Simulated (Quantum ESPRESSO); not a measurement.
# NiSb: valence-band photoemission, part 2 of 16

Aim: the valence spectrum of NiSb from He I to hard X-rays, and which orbitals make each feature.

Quantum ESPRESSO 7.5; DFT, PBE, plane waves, ultrasoft GBRV pseudopotentials, scalar-relativistic (the session's first sound run).

So far. Step 2 (The base run: self-consistent run): The run ends at a pressure of 1.89 GPa.

The database entry behind the starting cell differs from later determinations by our own check (c about 0.3 % short), so it need not match the best structure at ambient conditions.

## Step 3: The base run: levels for the DOS

The levels for the density of states are solved on the fixed potential, without another SCF cycle.

The input, nscf.in:

```
&control
  calculation = 'nscf'
  prefix = 'pes'
  outdir = './tmp'
  pseudo_dir = './pp'
  verbosity = 'high'
/
&system
  ibrav = 0
  nat = 4
  ntyp = 2
  ecutwfc = 40.0
  ecutrho = 200.0
  occupations = 'smearing'
  nbnd = 46
  smearing = 'fd'
  degauss = 0.00367
  nspin = 2
  starting_magnetization(2) = 0.056
/
&electrons
  conv_thr = 2.4e-08
  mixing_beta = 0.3
  electron_maxstep = 120
  diago_full_acc = .true.
/
ATOMIC_SPECIES
Sb 121.7600 sb_pbe_v1.4.uspp.F.UPF
Ni 58.6934 ni_pbe_v1.4.uspp.F.UPF
CELL_PARAMETERS angstrom
 3.928000000 0.000000000 0.000000000
 -1.964000000 3.401747786 0.000000000
 0.000000000 0.000000000 5.120000000
ATOMIC_POSITIONS crystal
Sb 0.666666667 0.333333333 0.750000000
Sb 0.333333333 0.666666667 0.250000000
Ni 0.000000000 0.000000000 0.500000000
Ni 0.000000000 0.000000000 0.000000000
K_POINTS automatic
18 18 10 0 0 0
```

Launch:

```
> OMP_NUM_THREADS=1 mpirun -n 4 pw.x -nk 4 -in nscf.in > nscf.out
```

Log:

```text
[banner, memory and clock lines left out]
Program PWSCF v.7.5 starts

          URL

     Atomic positions and unit cell read from directory:
     ./tmp/pes.save/

     Message from routine setup:
     using ibrav=0 with symmetry is DISCOURAGED, use correct ibrav instead

     G-vector sticks info

     bravais-lattice index     =            0
     lattice parameter (alat)  =       7.4228  a.u.
     unit-cell volume          =     461.6790 (a.u.)^3
     number of atoms/cell      =            4
     number of atomic types    =            2
     number of electrons       =        66.00
     number of Kohn-Sham states=           46
     kinetic-energy cutoff     =      40.0000  Ry
     charge density cutoff     =     200.0000  Ry
     Exchange-correlation=  SLA  PW   PBX  PBC
                           (   1   4   3   4   0   0   0)

     celldm(1)=   7.422844  celldm(2)=   0.000000  celldm(3)=   0.000000
     celldm(4)=   0.000000  celldm(5)=   0.000000  celldm(6)=   0.000000

     crystal axes: (cart. coord. in units of alat)
               a(1) = (   1.000000   0.000000   0.000000 )
               a(2) = (  -0.500000   0.866025   0.000000 )
               a(3) = (   0.000000   0.000000   1.303462 )

     reciprocal axes: (cart. coord. in units 2 pi/alat)
               b(1) = (  1.000000  0.577350 -0.000000 )
               b(2) = (  0.000000  1.154701  0.000000 )
               b(3) = (  0.000000 -0.000000  0.767187 )

     PseudoPot. # 1 for Sb read from file:
     ./pp/sb_pbe_v1.4.uspp.F.UPF
     Pseudo is Ultrasoft + core correction, Zval = 15.0
     Generated by new atomic code, or converted to UPF format
     Using radial grid of  891 points,  6 beta functions with:
                l(1) =   0
                l(2) =   0
                l(3) =   1
                l(4) =   1
                l(5) =   2
                l(6) =   2
     Q(r) pseudized with  8 coefficients,  rinner =    1.350   1.350   1.350
                                                       1.350   1.350

     PseudoPot. # 2 for Ni read from file:
     ./pp/ni_pbe_v1.4.uspp.F.UPF
     Pseudo is Ultrasoft + core correction, Zval = 18.0
     Generated by new atomic code, or converted to UPF format
     Using radial grid of  865 points,  6 beta functions with:
                l(1) =   0
                l(2) =   0
                l(3) =   1
                l(4) =   1
                l(5) =   2
                l(6) =   2
     Q(r) pseudized with 10 coefficients,  rinner =    0.980   0.980   0.980
                                                       0.980   0.980

     atomic species   valence    mass     pseudopotential
     Sb               15.00   121.76000     Sb( 1.00)
     Ni               18.00    58.69340     Ni( 1.00)

     Starting magnetic structure
     atomic species   magnetization
     Sb              0.000
     Ni              0.056

     24 Sym. Ops., with inversion, found (12 have fractional translation)

                                    s                        frac. trans.

      isym =  1     identity

 cryst.   s( 1) = (     1          0          0      )
                  (     0          1          0      )
                  (     0          0          1      )

 cart.    s( 1) = (  1.0000000 -0.0000000  0.0000000 )
                  (  0.0000000  1.0000000  0.0000000 )
                  (  0.0000000  0.0000000  1.0000000 )

      isym =  2     180 deg rotation - cart. axis [0,0,1]

 cryst.   s( 2) = (    -1          0          0      )    f =(  0.0000000 )
                  (     0         -1          0      )       (  0.0000000 )
                  (     0          0          1      )       (  0.5000000 )

 cart.    s( 2) = ( -1.0000000  0.0000000  0.0000000 )    f =(  0.0000000 )
                  (  0.0000000 -1.0000000  0.0000000 )       (  0.0000000 )
                  (  0.0000000  0.0000000  1.0000000 )       (  0.6517312 )

      isym =  3     180 deg rotation - cart. axis [0,1,0]

 cryst.   s( 3) = (    -1          0          0      )    f =( -0.0000000 )
                  (     1          1          0      )       (  0.0000000 )
                  (     0          0         -1      )       (  0.5000000 )

 cart.    s( 3) = ( -1.0000000  0.0000000  0.0000000 )    f =( -0.0000000 )
                  (  0.0000000  1.0000000  0.0000000 )       (  0.0000000 )
                  (  0.0000000  0.0000000 -1.0000000 )       (  0.6517312 )

      isym =  4     180 deg rotation - cart. axis [1,0,0]

 cryst.   s( 4) = (     1          0          0      )
                  (    -1         -1          0      )
                  (     0          0         -1      )

 cart.    s( 4) = (  1.0000000 -0.0000000  0.0000000 )
                  (  0.0000000 -1.0000000  0.0000000 )
                  (  0.0000000  0.0000000 -1.0000000 )

      isym =  5      60 deg rotation - cryst. axis [0,0,1]

 cryst.   s( 5) = (     1          1          0      )    f =( -0.0000000 )
                  (    -1          0          0      )       ( -0.0000000 )
                  (     0          0          1      )       (  0.5000000 )

 cart.    s( 5) = (  0.5000000 -0.8660254  0.0000000 )    f =( -0.0000000 )
                  (  0.8660254  0.5000000  0.0000000 )       ( -0.0000000 )
                  (  0.0000000  0.0000000  1.0000000 )       (  0.6517312 )

      isym =  6      60 deg rotation - cryst. axis [0,0,-1]

 cryst.   s( 6) = (     0         -1          0      )    f =(  0.0000000 )
                  (     1          1          0      )       (  0.0000000 )
                  (     0          0          1      )       (  0.5000000 )

 cart.    s( 6) = (  0.5000000  0.8660254  0.0000000 )    f =( -0.0000000 )
                  ( -0.8660254  0.5000000  0.0000000 )       (  0.0000000 )
                  (  0.0000000  0.0000000  1.0000000 )       (  0.6517312 )

      isym =  7     120 deg rotation - cryst. axis [0,0,1]

 cryst.   s( 7) = (     0          1          0      )
                  (    -1         -1          0      )
                  (     0          0          1      )

 cart.    s( 7) = ( -0.5000000 -0.8660254  0.0000000 )
                  (  0.8660254 -0.5000000  0.0000000 )
                  (  0.0000000  0.0000000  1.0000000 )

      isym =  8     120 deg rotation - cryst. axis [0,0,-1]

 cryst.   s( 8) = (    -1         -1          0      )
                  (     1          0          0      )
                  (     0          0          1      )

 cart.    s( 8) = ( -0.5000000  0.8660254  0.0000000 )
                  ( -0.8660254 -0.5000000  0.0000000 )
                  (  0.0000000  0.0000000  1.0000000 )

      isym =  9     180 deg rotation - cryst. axis [1,-1,0]

[...]
Computing kpt #:    13  of   111 on this pool

     Computing kpt #:    14  of   111 on this pool

     Computing kpt #:    15  of   111 on this pool

     Computing kpt #:    16  of   111 on this pool

[...]
Computing kpt #:   104  of   111 on this pool

     Computing kpt #:   105  of   111 on this pool

     Computing kpt #:   106  of   111 on this pool

     Computing kpt #:   107  of   111 on this pool

     Computing kpt #:   108  of   111 on this pool

     Computing kpt #:   109  of   111 on this pool

     Computing kpt #:   110  of   111 on this pool

     Computing kpt #:   111  of   111 on this pool

     ethr =  3.64E-11,  avg # of iterations = 30.2

     End of band structure calculation

 ------ SPIN UP ------------

          k = 0.0000 0.0000 0.0000 (  1969 PWs)   bands (ev):

   -87.9652 -87.9573 -48.4064 -48.4064 -48.3980 -48.3980 -48.3856 -48.2990
   -13.9466 -13.9466 -13.9278 -13.9111 -13.8906 -13.8906 -13.8905 -13.8905
   -13.8865 -13.8865   2.3405   6.9138   9.0802  11.4220  11.4220  12.1897
    12.7871  12.7871  13.2563  13.2563  14.0376  14.0376  15.3474  15.9396
    15.9396  17.8592  17.8592  18.5108  19.3896  20.7087  21.8381  21.8381
    23.4497  23.4497  24.2717  25.4365  25.4365  25.8612

     occupation numbers
     1.0000   1.0000   1.0000   1.0000   1.0000   1.0000   1.0000   1.0000
     1.0000   1.0000   1.0000   1.0000   1.0000   1.0000   1.0000   1.0000
     1.0000   1.0000   1.0000   1.0000   1.0000   1.0000   1.0000   1.0000
     1.0000   1.0000   1.0000   1.0000   1.0000   1.0000   0.6194   0.0000
     0.0000   0.0000   0.0000   0.0000   0.0000   0.0000   0.0000   0.0000
     0.0000   0.0000   0.0000   0.0000   0.0000   0.0000

          k = 0.0000 0.0000 0.0767 (  1969 PWs)   bands (ev):

   -87.9650 -87.9575 -48.4061 -48.4061 -48.3983 -48.3983 -48.3835 -48.3009
   -13.9459 -13.9459 -13.9273 -13.9115 -13.8958 -13.8958 -13.8898 -13.8898
   -13.8828 -13.8828   2.3977   6.5290   9.5237  11.4560  11.4560  12.2255
    12.8087  12.8087  13.1984  13.1984  13.9652  13.9652  15.2935  16.0627
    16.0627  17.8549  17.8549  18.6128  19.0659  20.8130  21.7094  21.7094
    23.1293  23.1293  24.0553  25.7141  25.7141  26.0735

     occupation numbers
     1.0000   1.0000   1.0000   1.0000   1.0000   1.0000   1.0000   1.0000
[...]
0.0000   0.0000   0.0000   0.0000   0.0000   0.0000

          k = 0.0000 0.0000 0.1534 (  1981 PWs)   bands (ev):

[...]
22.4978  22.4978  23.5872  25.1259  26.4414  26.4414

     occupation numbers
[...]
0.0000   0.0000   0.0000   0.0000   0.0000   0.0000

          k = 0.0000 0.0000 0.2302 (  1970 PWs)   bands (ev):

[...]
21.8731  21.8731  23.1003  23.8054  27.4555  27.4555

     occupation numbers
[...]
0.0000   0.0000   0.0000   0.0000   0.0000   0.0000

          k = 0.0000 0.0000 0.3069 (  1988 PWs)   bands (ev):

[...]
21.3834  21.3834  22.7129  22.8509  28.6465  28.6465

     occupation numbers
[...]
0.0000   0.0000   0.0000   0.0000   0.0000   0.0000

          k = 0.0000 0.0000-0.3836 (  2000 PWs)   bands (ev):

[...]
21.0964  21.0964  22.5384  22.5384  29.8408  29.8408

     occupation numbers
[...]
0.0000   0.0000   0.0000   0.0000   0.0000   0.0000

          k = 0.0000 0.0642 0.0000 (  1981 PWs)   bands (ev):

[...]
23.0835  23.2480  23.9164  25.6955  25.7219  26.0857

     occupation numbers
[...]
0.0000   0.0000   0.0000   0.0000   0.0000   0.0000

          k = 0.0000 0.0642 0.0767 (  1982 PWs)   bands (ev):

[...]
22.7414  23.0843  24.0525  25.7008  25.7296  26.3067

     occupation numbers
[...]
0.0000   0.0000   0.0000   0.0000   0.0000   0.0000

          k = 0.0000 0.0642 0.1534 (  1983 PWs)   bands (ev):

[...]
occupation numbers
[...]
k = 0.0000 0.0642 0.2302 (  1974 PWs)   bands (ev):

[...]
occupation numbers
[...]
k = 0.0000 0.0642 0.3069 (  1985 PWs)   bands (ev):

[...]
occupation numbers
[...]
k = 0.0000 0.0642-0.3836 (  1990 PWs)   bands (ev):

[...]
occupation numbers
[...]
k = 0.0000 0.1283 0.0000 (  1975 PWs)   bands (ev):

[...]
occupation numbers
[...]
k = 0.0000 0.1283 0.0767 (  1975 PWs)   bands (ev):

[...]
occupation numbers
[...]
k = 0.0000 0.1283 0.1534 (  1985 PWs)   bands (ev):

[...]
occupation numbers
[...]
k = 0.0000 0.1283 0.2302 (  1984 PWs)   bands (ev):

[...]
occupation numbers
[...]
k = 0.0000 0.1283 0.3069 (  1983 PWs)   bands (ev):

[...]
k = 0.0000 0.1283-0.3836 (  1986 PWs)   bands (ev):

[...]
k = 0.0000 0.1925 0.0000 (  1979 PWs)   bands (ev):

[...]
k = 0.0000 0.1925-0.3836 (  1982 PWs)   bands (ev):

[...]
k = 0.0000 0.2566-0.3836 (  1972 PWs)   bands (ev):

[...]
k = 0.0000 0.3208-0.3836 (  1968 PWs)   bands (ev):

[...]
[... cut ...]
 1.0000
[...]
k = 0.1111 0.2566-0.3836 (  1976 PWs)   bands (ev):

[...]
k = 0.1111 0.3208-0.3836 (  1970 PWs)   bands (ev):

[...]
k = 0.1111 0.3849 0.2302 (  1976 PWs)   bands (ev):

[...]
k = 0.1111 0.3849 0.3069 (  1975 PWs)   bands (ev):

[...]
k = 0.1111 0.3849-0.3836 (  1976 PWs)   bands (ev):

[...]
occupation numbers
[...]
k = 0.1111 0.4491 0.0000 (  1964 PWs)   bands (ev):

[...]
occupation numbers
[...]
k = 0.1111 0.4491 0.0767 (  1969 PWs)   bands (ev):

[...]
occupation numbers
[...]
k = 0.1111 0.4491 0.1534 (  1969 PWs)   bands (ev):

[...]
occupation numbers
[...]
0.0000   0.0000   0.0000   0.0000   0.0000   0.0000

          k = 0.1111 0.4491 0.2302 (  1967 PWs)   bands (ev):

[...]
24.4060  25.8574  26.2351  27.6287  28.0574  29.2578

     occupation numbers
[...]
0.0000   0.0000   0.0000   0.0000   0.0000   0.0000

          k = 0.1111 0.4491 0.3069 (  1969 PWs)   bands (ev):

[...]
24.8839  24.9183  25.4202  27.2846  28.5795  28.9284

     occupation numbers
[...]
0.0000   0.0000   0.0000   0.0000   0.0000   0.0000

          k = 0.1111 0.4491-0.3836 (  1974 PWs)   bands (ev):

[...]
24.5602  24.5602  26.1802  26.1802  28.7034  28.7034

     occupation numbers
[...]
1.0000   1.0000   1.0000   1.0000   1.0000   1.0000   1.0000   1.0000
     0.9993   0.9993   0.0000   0.0000   0.0000   0.0000   0.0000   0.0000
     0.0000   0.0000   0.0000   0.0000   0.0000   0.0000

          k = 0.1111 0.5132 0.0000 (  1964 PWs)   bands (ev):

   -87.9651 -87.9573 -48.4068 -48.4065 -48.3984 -48.3983 -48.3858 -48.2989
   -13.9579 -13.9375 -13.9283 -13.9132 -13.9041 -13.8871 -13.8792 -13.8781
   -13.8777 -13.8716   4.6681   5.8555   9.3816  11.4620  11.5143  11.6118
    12.3037  12.5249  12.6122  13.2577  13.4597  13.5969  13.9661  13.9968
    14.0436  15.3826  16.3859  18.1504  19.3915  19.4230  22.2787  23.1264
    24.8708  27.1985  28.7211  29.1393  29.1737  30.7554

     occupation numbers
     1.0000   1.0000   1.0000   1.0000   1.0000   1.0000   1.0000   1.0000
     1.0000   1.0000   1.0000   1.0000
```

It took 1.9 min on 4 MPI ranks of Arm Neoverse V1, shared host; 7.6 min of CPU time.

This step gave:

```
Fermi energy : 15.37 eV
```

[end of part 2 of 16]

[Logs are printed without paths, hosts, clocks, repeated set-up lines and the standing remarks that a program may print on its own settings, such as how far it seeks lower states.]

[Hosts, paths, dates, database ids (printed as entryN), source tags and the programs' standing remarks are cut or masked in the printed files.]

[Maps of the electrostatic potential energy from the unnamed code leave out the sawtooth potential of an applied field or a dipole correction, so their vacuum need not be flat; work functions include it.]

[Peak lists hold at most the 14 tallest peaks of each spectrum; further lines can be left out.]
